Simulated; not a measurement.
**Ionisation potential and electron affinity of AsP (honeycomb bilayer)**

How far do hybrids and GW move each band edge of AsP (honeycomb bilayer) on an absolute scale?

Calculated with an electronic-structure code; density functionals and G0W0, plane waves, PAW, Coulomb interaction cut off across the vacuum.

### Step 1. Starting point

The cell holds 4 atoms: 2 P and 2 As. Its edges and angles: a = 3.429 Å, b = 3.429 Å, c = 34.600 Å, α = 90.0°, β = 90.0°, γ = 120.0°. Regions: layer 1 (PAs-hc), 2 atoms (1 P and 1 As); layer 2 (PAs-hc), 2 atoms (1 P and 1 As). Vacuum lies along c.

The structure was relaxed with PBE-D3(BJ). In the band run's own cell and settings the largest force is 0.11 eV/Å. The runs that relaxed it are not among those shown. The Coulomb interaction is cut off across the vacuum.

### Step 2. PBE, 6×6×1 mesh

The cheap functional maps the bands first; the places of the edges decide which points the dearer methods must see.

This step: DFT, PBE, plane waves, PAW; PAW set soft_1.

Contents of input.yaml:

```yaml
crystal:
  lattice:
    - [3.4291732804, 0.0, 0.0]
    - [-1.7145866402, 2.9697511748, 0.0]
    - [0.0, 0.0, 34.6]
  atoms:
    - { symbol: P, position: [0.3333333333, 0.6666666667, 0.4559943005] }
    - { symbol: As, position: [0.6666666667, 0.3333333333, 0.4177698964] }
    - { symbol: P, position: [0.3333333333, 0.6666666667, 0.5822301036] }
    - { symbol: As, position: [0.6666666667, 0.3333333333, 0.5440144437] }
  periodic: [true, true, false]
kpoints:
  mp_grid: { grid: [6, 6, 1] }
  band_path:
    path:
      - [0, 0, 0]
      - [0.5, 0, 0]
      - [0.3333333333333, 0.3333333333333, 0]
      - [0, 0, 0]
    npoints: 10
hamiltonian:
  xc: pbe
  pseudopotentials: { kind: paw, paw: { folder: soft_1 } }
scf:
  occupations: { method: fermi_dirac, width: 0.02 }
  n_extra_bands: 5
output:
  eigenvalues: true
  forces: true
  stress: true
  write_density: true
  write_potential: true
  elf: true
  volumetric_format: npy
```

Run with:

```sh
$ dft run input.yaml --threads 4 --pin off --max-ram 17510MiB --backend cpu --events-out ev --progress --plain --runs-dir out
```

Numbers of over 12 decimals in the logs are rounded to 6 here.

Output:

```text
scf.n_extra_bands = 5 over 20 filled bands (N_el = 40.0): the run solves 25 bands
Engine: dft, aarch64-unknown-linux-gnu
Pseudopotentials: kind: paw
Pseudopotential: P, paw, valence charge 5, recommended cutoff 420 eV (normal), soft_1/P.paw
Pseudopotential: As, paw, valence charge 15, recommended cutoff 420 eV (normal), soft_1/As.paw
Functional definition: PBE
  parameter kappa = 0.804
  parameter beta = 0.066725
  exchange = pbe_x(kappa = kappa, mu = beta*pi^2/3)
  correlation = pbe_c(beta = beta)
Crystal: 4 atoms, lattice volume = 352.359 Å³
Basis set: ecut = 420 eV, 6859 PW (Γ), exchange–correlation on 48×48×480 points (8 copies of the dense FFT grid, shifted against one another)
Bands: 25, of which v1, the nominal top of the filled ones, is band 20 counted from 1 (19 counted from 0)
Symmetry: 6 space group operations
Space group: P3m1 (ITA 156), of the structure as read, at distance tolerance 7.1e-5 Å
k-points: 7 of 36 (time reversal used)
Non-local potential: P, projectors of the file, l = 0: 2, l = 1: 2, l = 2: 1
Non-local potential: As, projectors of the file, l = 0: 2, l = 1: 2, l = 2: 3, l = 3: 1
PAW form: soft (Blöchl's): semilocal exchange-correlation on the pseudo side does not see the compensation charge
PAW one-centre angular grid: P, 110 points (default); XC on 64 Gauss nodes
PAW one-centre angular grid: As, 590 points (default); XC on 64 Gauss nodes
Initial density: superposition of atomic densities (neutral atoms: chi_scale 0, normalization atom)
Initial wavefunctions: pseudopotential atomic-orbital guess
Functional: x = pbe(κ = 0.804, μ = 0.219515), c = pbe(β = 0.066725)
SCF iter   1: F=—  HF=-11223.527150 eV  |F-HF|=—  |Δ(HF+E_count)|=         —  Δρ=1.66e-2  dr2=1.27e0  ethr=3.10e-3  ⟨swp⟩=15.4  Hψ=1361  notcnv=0
preconditioner: auto → Resta (q_TF=auto, 1.898 Å⁻¹)  ε∞=2.0  [insulator: Δε(μ)=0.972 eV  Ē_g=8.905 eV  σ=0.020 eV  W_gap=1.00  n_scr=20 (ndim 8)  ℏωp=8.8 eV  f_vac=0.714  D(μ)=0.00/eV (n_scr^D=0)  ε∞_Penn≈2.0  vacuum switching on, ρ_ref=5.8e-3 e/Å³]
SCF iter   2: F=—  HF=-11223.514035 eV  |F-HF|=—  |Δ(HF+E_count)|=   1.31e-2  Δρ=9.76e-3  dr2=1.92e0  ethr=3.10e-3  ⟨swp⟩=3.7  Hψ=316  notcnv=0  defer=6
SCF iter   3: F=—  HF=-11223.402994 eV  |F-HF|=—  |Δ(HF+E_count)|=   1.11e-1  Δρ=7.18e-3  dr2=6.39e-1  ethr=3.10e-3  ⟨swp⟩=3.7  Hψ=328  notcnv=0  defer=4
SCF iter   4: F=—  HF=-11223.345056 eV  |F-HF|=—  |Δ(HF+E_count)|=   5.79e-2  Δρ=3.45e-3  dr2=1.45e-1  ethr=1.60e-3  ⟨swp⟩=2.3  Hψ=308  notcnv=0  defer=5
SCF iter   5: F=—  HF=-11223.331277 eV  |F-HF|=—  |Δ(HF+E_count)|=   1.38e-2  Δρ=9.82e-4  dr2=1.55e-2  ethr=3.62e-4  ⟨swp⟩=3.3  Hψ=259  notcnv=0  defer=5
SCF iter   6: F=—  HF=-11223.330225 eV  |F-HF|=—  |Δ(HF+E_count)|=   1.05e-3  Δρ=2.75e-4  dr2=2.52e-4  ethr=3.88e-5  ⟨swp⟩=3.9  Hψ=270  notcnv=0  defer=5
SCF iter   7: F=—  HF=-11223.330565 eV  |F-HF|=—  |Δ(HF+E_count)|=   3.40e-4  Δρ=1.13e-4  dr2=4.13e-5  ethr=6.31e-7  ⟨swp⟩=3.4  Hψ=401  notcnv=0  defer=5
SCF iter   8: F=—  HF=-11223.330573 eV  |F-HF|=—  |Δ(HF+E_count)|=   7.53e-6  Δρ=2.49e-5  dr2=2.85e-6  ethr=1.03e-7  ⟨swp⟩=3.4  Hψ=327  notcnv=0  defer=4
SCF iter   9: F=—  HF=-11223.330571 eV  |F-HF|=—  |Δ(HF+E_count)|=   1.85e-6  Δρ=7.44e-6  dr2=2.05e-7  ethr=7.12e-9  ⟨swp⟩=3.0  Hψ=311  notcnv=0  defer=4
SCF iter  10: F=-11223.330571 eV  HF=-11223.330571 eV  |F-HF|=4.47e-8  |Δ(HF+E_count)|=   3.73e-8  Δρ=2.70e-6  dr2=2.44e-8  ethr=2.50e-10  ⟨swp⟩=21.4  Hψ=1764  notcnv=0
SCF 1 converged in 10 iterations: F = -11223.330571 eV  dr2 = 2.44e-8
[...]
NSCF: frozen V_eff on 31 k-points
WARN: The input density's exchange-correlation potential varies sharply where the density is thin. Do not read a vacuum level from v_tot or v_xc, or from such a field of the output density. On a cell that repeats whose density bears no net charge and no dipole along the vacuum's axis use v_es (v_loc + v_h of the components); under efield.dipole_correction with no amplitude use v_es + v_field, which holds any external [...]
SCF converged after 10 iterations
Free energy (F): -11223.330571 eV
Harris-Foulkes:  -11223.330571 eV  (|F-HF|=4.47e-8)
Internal energy: -11223.330571 eV  (E = F + TS)
E sigma→0 (E₀):  -11223.330571 eV
Fermi energy:    -4.736278 eV
--- Per-component energies (eV) ---
  E_band       = -1035.102915
  E_kinetic    = 327.781866
  E_local      = -90007.088329  (includes V_loc(G=0)·N_el)
  E_nonlocal   = -719.861005
  E_hartree    = 44935.507179
  E_xc         = -284.348174
  E_vxc        = -266.399880  (∫ρ·V_xc dr)
  E_paw        = -5143.492714  (= ΣΔE_a)
  E_vpaw       = -240.550894  (= ΣTr[D̂ρ^β])
  E_aug_tail   = -0.000012  (compensation charges beyond the density's cutoff)
  E_ewald      = 39668.170618
  E_smearing   = -0.000000  (= −TS)
  E_closure    = -0.000000  (closes the sum)
  Σ components = -11223.330571   (vs F -11223.330571, Δ=0.00e0)
--- Forces (eV/Å), atoms counted from 1 ---
  atom   1  P      0.00000000    -0.00000000    -0.09196241
  atom   2  As    -0.00000000     0.00000000    -0.06617340
  atom   3  P      0.00000000    -0.00000000     0.05161684
  atom   4  As     0.00000000     0.00000000     0.10654147
  max |Σ_I F_I| component: 2.25e-5 eV/Å
--- 2D stress c σ (N/m, compression-positive) ---
        2.023956      -0.000000       0.000000
       -0.000000       2.023956       0.000000
        0.000000       0.000000       0.000000
  P = ½ c Tr σ = 2.0240 N/m
--- Band table (eV; the first three rows and the last of 7) ---
  k-point 0: bands = [... 16 lower, -5.9509, -5.5577, -5.5577, -5.2030, -3.0744, -2.4644, -2.1796, -2.1796, ... 1 higher]
  k-point 1: bands = [... 16 lower, -6.7026, -6.6820, -6.2858, -5.1498, -3.3344, -2.8364, -1.4580 (-1.4580°), -1.1370, ... 1 higher]
  k-point 2: bands = [... 16 lower, -7.6301, -7.2318, -6.5651, -6.1755, -4.3216, -3.4180, -2.0141, -1.1522, ... 1 higher]
  k-point 6: bands = [... 16 lower, -8.1702, -8.1481, -7.3106, -7.2154, -4.2907, -3.1720, -1.4735, -1.3136, ... 1 higher]
  ° read free of the cell's end (the report's vacuum.weakly_bound_levels)
```

The job ended after 4.7 s (4 threads of Arm Neoverse V1, shared host; peak memory 0.6 GiB; 18 s of CPU time).

Reading the cycles: dr2 is the Hartree energy of the density residual (eV), the measure of convergence; HF is the Harris–Foulkes estimate of the energy, which meets the free energy F at convergence.

This step gave:

```
filled bands                    : 20
gap                             : 0.7659 eV
valence top at                  : k = (0.067, 0.067, 0.000)
conduction bottom at            : k = (0.350, 0.000, 0.000)
least direct gap                : 1.542 eV
cell height                     : 34.6 Å
thickness between outer atoms   : 5.690 Å
ionisation potential (top face) : 5.532 eV
electron affinity (top face)    : 4.766 eV
```

The gap is indirect, with the least direct gap 0.78 eV higher.

Planar mean of the electrostatic potential energy against height above the sheet's middle:

| height above the sheet's middle (Å) | planar mean of the electrostatic potential energy (eV) |
| --- | --- |
| -9 | -0.433 |
| -8 | -0.434 |
| -7 | -0.434 |
| -6 | -0.444 |
| -5 | -0.568 |
| -4 | -2.40 |
| -3 | -7.83 |
| -2 | -14.0 |
| -1 | -9.05 |
| 0 | -1.23 |
| 1 | -7.73 |
| 2 | -10.8 |
| 3 | -13.3 |
| 4 | -1.23 |
| 5 | 0.332 |
| 6 | 0.427 |
| 7 | 0.433 |
| 8 | 0.433 |
| 9 | 0.433 |

### Step 3. HSE06, 6×6×1 mesh

The screened hybrid is the usual rung above semilocal functionals: a quarter of exact exchange, cut off beyond a few ångström.

This step: DFT, HSE06, plane waves, PAW; PAW set soft_1.

Edit input.yaml of step 2 so:

```diff
@@ -15,12 +15,14 @@
     path:
-      - [0, 0, 0]
-      - [0.5, 0, 0]
-      - [0.3333333333333, 0.3333333333333, 0]
-      - [0, 0, 0]
-    npoints: 10
+      - [0.0, 0.0, 0.0]
+      - [0.5, 0.0, 0.0]
+      - [0.3333333333, 0.3333333333, 0.0]
+      - [0.0666666667, 0.0666666667, 0.0]
+      - [0.35, 0.0, 0.0]
+      - [0.25, 0.0, 0.0]
+    npoints: 1
 hamiltonian:
-  xc: pbe
+  xc: hse06
   pseudopotentials: { kind: paw, paw: { folder: soft_1 } }
 scf:
-  occupations: { method: fermi_dirac, width: 0.02 }
+  occupations: { method: fixed }
   n_extra_bands: 5
@@ -28,4 +30,2 @@
   eigenvalues: true
-  forces: true
-  stress: true
   write_density: true
```

Output:

```text
[...]
davidson cushion auto → on  (no smearing: the cushion is to keep the highest requested band from converging to the state above it; pin scf.eigensolver.cushion to override)
Crystal: 4 atoms, lattice volume = 352.359 Å³
Basis set: ecut = 420 eV, 6859 PW (Γ)
Bands: 25, of which v1, the nominal top of the filled ones, is band 20 counted from 1 (19 counted from 0)
[... 1 set-up line left out ...]
[...]
k-points: 7 of 36 (time reversal used)
[...]
iter 1 solved again at ethr=3.10e-3 eV; its pass at ethr=1.00e-1 eV (dr2=1.24e0 eV) is discarded
[...]
SCF iter  10: F=-11223.329273 eV  HF=-11223.329277 eV  |F-HF|=4.17e-6  |Δ(HF+E_count)|=   1.94e-5  Δρ=5.81e-5  dr2=7.94e-6  ethr=1.67e-8  ⟨swp⟩=5.1  Hψ=1084  notcnv=0
SCF 1 stopped early in 10 iterations: F = -11223.329273 eV  dr2 = 7.94e-6
[...]
hybrid SCF converged: 2 outer / 14 inner (+10 warm-up), last move |dexx| = 1.19e-6 eV, tail = 6.78e-8 eV
Stability not checked: this state was not tested for a lower state beside it, because the functional holds exact exchange (a hybrid, or Hartree-Fock), whose exchange loop this test does not read (fock_operator; see scf.lower_state_search)
Free energy (F): -11226.449408 eV
Frozen-core exchange: fock
[...]
Internal energy: -11226.449408 eV  (E = F + TS)
E sigma→0 (E₀):  -11226.449408 eV
Fermi energy:    -5.581057 eV
[...]
--- Band table (eV; the first three rows and the last of 7) ---
  k-point 0: bands = [... 16 lower, -6.4336, -6.0181, -6.0181, -5.6100, -2.6623, -2.0418, -1.7920, -1.7920, ... 1 higher]
  k-point 1: bands = [... 16 lower, -7.2983, -7.2256, -6.8066, -5.5811, -3.0464, -2.5238, -0.9960, -0.7439, ... 1 higher]
  k-point 2: bands = [... 16 lower, -8.2771, -7.8554, -7.1247, -6.6956, -4.1356, -3.1863, -1.6814, -0.7843, ... 1 higher]
  k-point 6: bands = [... 16 lower, -8.9036, -8.8826, -7.9407, -7.8928, -4.1406, -2.9126, -1.0959, -0.8915, ... 1 higher]
  the weakly bound empty levels are not read free of the cell's end (exact_exchange)
```

The job ended after 1.8 min (4 threads; peak memory 4.6 GiB).

This step gave:

```yaml
gap: 1.369 eV
valence_top_at: k = (0.067, 0.067, 0.000)
conduction_bottom_at: k = (0.350, 0.000, 0.000)
least_direct_gap: 2.219 eV
cell_height: 34.6 Å
thickness_between_outer_atoms: 5.690 Å
ionisation_potential_top_face: 5.959 eV
electron_affinity_top_face: 4.590 eV
exact_exchange_fraction: 0.25
```

The gap stands +0.60 eV against PBE.

### Step 4. G0W0@PBE, 230 bands, 6×6×1 mesh

Now the one-shot GW correction: screening in the RPA, then the self-energy of the levels asked for. This step takes PAW set soft_1 files.

This step: G0W0 on PBE, plane waves, PAW; PAW set soft_1.

Contents of input.yaml:

```yaml
crystal:
  lattice:
    - [3.4291732804, 0.0, 0.0]
    - [-1.7145866402, 2.9697511748, 0.0]
    - [0.0, 0.0, 34.6]
  atoms:
    - { symbol: P, position: [0.3333333333, 0.6666666667, 0.4559943005] }
    - { symbol: As, position: [0.6666666667, 0.3333333333, 0.4177698964] }
    - { symbol: P, position: [0.3333333333, 0.6666666667, 0.5822301036] }
    - { symbol: As, position: [0.6666666667, 0.3333333333, 0.5440144437] }
  periodic: [true, true, false]
kpoints:
  mp_grid: { grid: [6, 6, 1] }
hamiltonian:
  xc: pbe
  pseudopotentials: { kind: paw, paw: { folder: soft_1 } }
scf:
  occupations: { method: fixed }
gw:
  n_empty_bands: 210
  ecut_chi: 41
  qp_bands: [v2, c2]
  qp_kpoints: band_edges
  screening: { model: contour_deformation }
```

Output:

```text
[...]
Crystal: 4 atoms, lattice volume = 352.359 Å³
Basis set: ecut = 420 eV, 6859 PW (Γ)
Bands: 24, of which v1, the nominal top of the filled ones, is band 20 counted from 1 (19 counted from 0)
[... 1 set-up line left out ...]
[...]
k-points: 7 of 36 (time reversal used)
[...]
1    22     -2.8362    -8.9399    -3.5555   -13.2198  0.7437    -2.0987    -2.1118  root
[...]
6    19     -7.3104   -16.1604     2.1781   -13.7934  0.7310    -7.4983    -7.4992  root
     6    20     -7.2151   -16.0682     2.3634   -13.5143  0.6923    -7.4021    -7.4057  root
     6    21     -4.2905    -7.2973    -3.1124   -10.8541  0.7550    -3.8421    -3.8461  root
     6    22     -3.1717    -7.5897    -3.4851   -11.6337  0.7389    -2.6025    -2.6128  root
[key lines of the parts left out:]
SCF converged after 10 iterations
Free energy (F): -11223.330656 eV
Fermi energy:    -5.149525 eV
```

Run time: 70 s. Hardware: 4 threads; peak memory 2 GiB; 4.5 min of CPU time.

This step gave:

- bands summed: 230
- plane waves in the screening matrix: 199
- G0W0 gap on the mesh: 1.459 eV
- k of the valence top: 0, 0.1667, 0
- k of the conduction bottom: 0.3333, 0.3333, 0
- starting gap on the mesh: 0.8281 eV
- least direct G0W0 gap on the computed points: 2.595 eV

The gap on the mesh goes from 0.83 eV to 1.46 eV, a correction of +0.63 eV, though a band edge has moved to another state. The start differs from the 0.77 eV found before because this mesh misses an edge.

### Step 5. G0W0@PBE, 539 bands, 6×6×1 mesh

Another rung: the empty bands reach about as high as the screening cutoff, so the two stay in balance.

Edit input.yaml of step 4 so:

```diff
@@ -18,5 +18,6 @@
   occupations: { method: fixed }
+  convergence: { dr2_threshold: 1.0e-10 }
 gw:
-  n_empty_bands: 210
-  ecut_chi: 41
+  n_empty_bands: 519
+  ecut_chi: 75.0
   qp_bands: [v2, c2]
```

Output:

```text
[...]
Crystal: 4 atoms, lattice volume = 352.359 Å³
Basis set: ecut = 420 eV, 6859 PW (Γ)
Bands: 24, of which v1, the nominal top of the filled ones, is band 20 counted from 1 (19 counted from 0)
[... 1 set-up line left out ...]
[...]
k-points: 7 of 36 (time reversal used)
[...]
1    22     -2.8363    -8.9399    -3.7993   -13.2198  0.7395    -2.3514    -2.3556  root
[...]
6    19     -7.3104   -16.1604     1.8860   -13.7935  0.7249    -7.7989    -7.7912  root
     6    20     -7.2152   -16.0683     2.0797   -13.5143  0.6881    -7.6858    -7.6895  root
     6    21     -4.2904    -7.2973    -3.2728   -10.8541  0.7526    -4.0050    -4.0065  root
     6    22     -3.1718    -7.5897    -3.6730   -11.6338  0.7362    -2.7962    -2.8008  root
[key lines of the parts left out:]
SCF converged after 15 iterations
Free energy (F): -11223.330656 eV
Fermi energy:    -5.149584 eV
```

The job ended after 6.8 min (4 threads; peak memory 5.6 GiB).

This step gave:

| Quantity | Value |
| --- | --- |
| bands summed | 539 |
| plane waves in the screening matrix | 559 |
| G0W0 gap on the mesh | 1.605 eV |
| k of the valence top | 0, 0.1667, 0 |
| k of the conduction bottom | 0.3333, 0.3333, 0 |
| starting gap on the mesh | 0.8282 eV |
| least direct G0W0 gap on the computed points | 2.683 eV |

Against the run with 6×6×1 mesh, 210 empty bands, screening to 41 eV, PAW set soft_1 files, the gap moves by +0.15 eV.

### Step 6. Edges on one scale

Energies in eV below the vacuum level of the top face. Times are wall times on 4 threads of Arm Neoverse V1, shared host, good to a factor of about two.

| level | mesh | ionisation potential | electron affinity | difference | time |
| --- | --- | --- | --- | --- | --- |
| PBE | 6×6×1 | 5.53 | 4.77 | 0.77 | 4.7 s |
| HSE06 | 6×6×1 | 5.96 | 4.59 | 1.37 | 1.8 min |
| G0W0@PBE, 230 bands | 6×6×1 | 5.74 | 4.28 | 1.46 | 70 s |
| G0W0@PBE, 539 bands | 6×6×1 | 6.04 | 4.44 | 1.60 | 6.8 min |

### Step 7. Outcome

| Item | Value |
| --- | --- |
| PBE | IP 5.53 eV, EA 4.77 eV |
| HSE06 | IP 5.96 eV, EA 4.59 eV |
| G0W0@PBE, 539 bands (short of the band limit) | IP 6.04 eV, EA 4.44 eV |
| estimated G0W0 limit | IP 6.27 eV, EA 4.56 eV |
| known limits | not at the basis limit; coarse mesh for a sheet; no spin-orbit coupling |

What this shows: From 230 to 539 bands the ionisation potential grows by +0.31 eV while the gap changes by +0.15 eV. A line in one over the bands estimates limits of 6.27 eV and 4.56 eV. The sheet has a dipole: the vacuum levels of its two faces differ (by 0.87 eV in one of the runs), so the bottom face's values shift. The 6×6×1 mesh misses a band edge: over a band path and the mesh of a run apart the PBE gap is 0.77 eV, so the G0W0 gap over the zone may lie about 0.06 eV below its value on the mesh. Absolute G0W0 levels, the valence edge above all, usually converge more slowly with bands than the gap, and all values hold for this one mesh. The mesh in the plane is coarse for a sheet; gap and any exciton binding can still move on denser ones. The many-body steps are scalar-relativistic: spin-orbit coupling is not in them.

[Paths, hosts, dates, memory and timing lines, banners, echoed tables and standing remarks are left out of the program output.]

[Logs are printed without paths, hosts, clocks, repeated set-up lines and the standing remarks that a program may print on its own settings, such as how far it seeks lower states.]

[Runs of the session that timed out or met a known fault of the program may be left out.]

[Cells called generated may have been cut or substituted from an entry of the Crystallography Open Database or the Materials Project.]

[Hosts, paths, dates, database ids (printed as entryN), source tags and the programs' standing remarks are cut or masked in the printed files.]
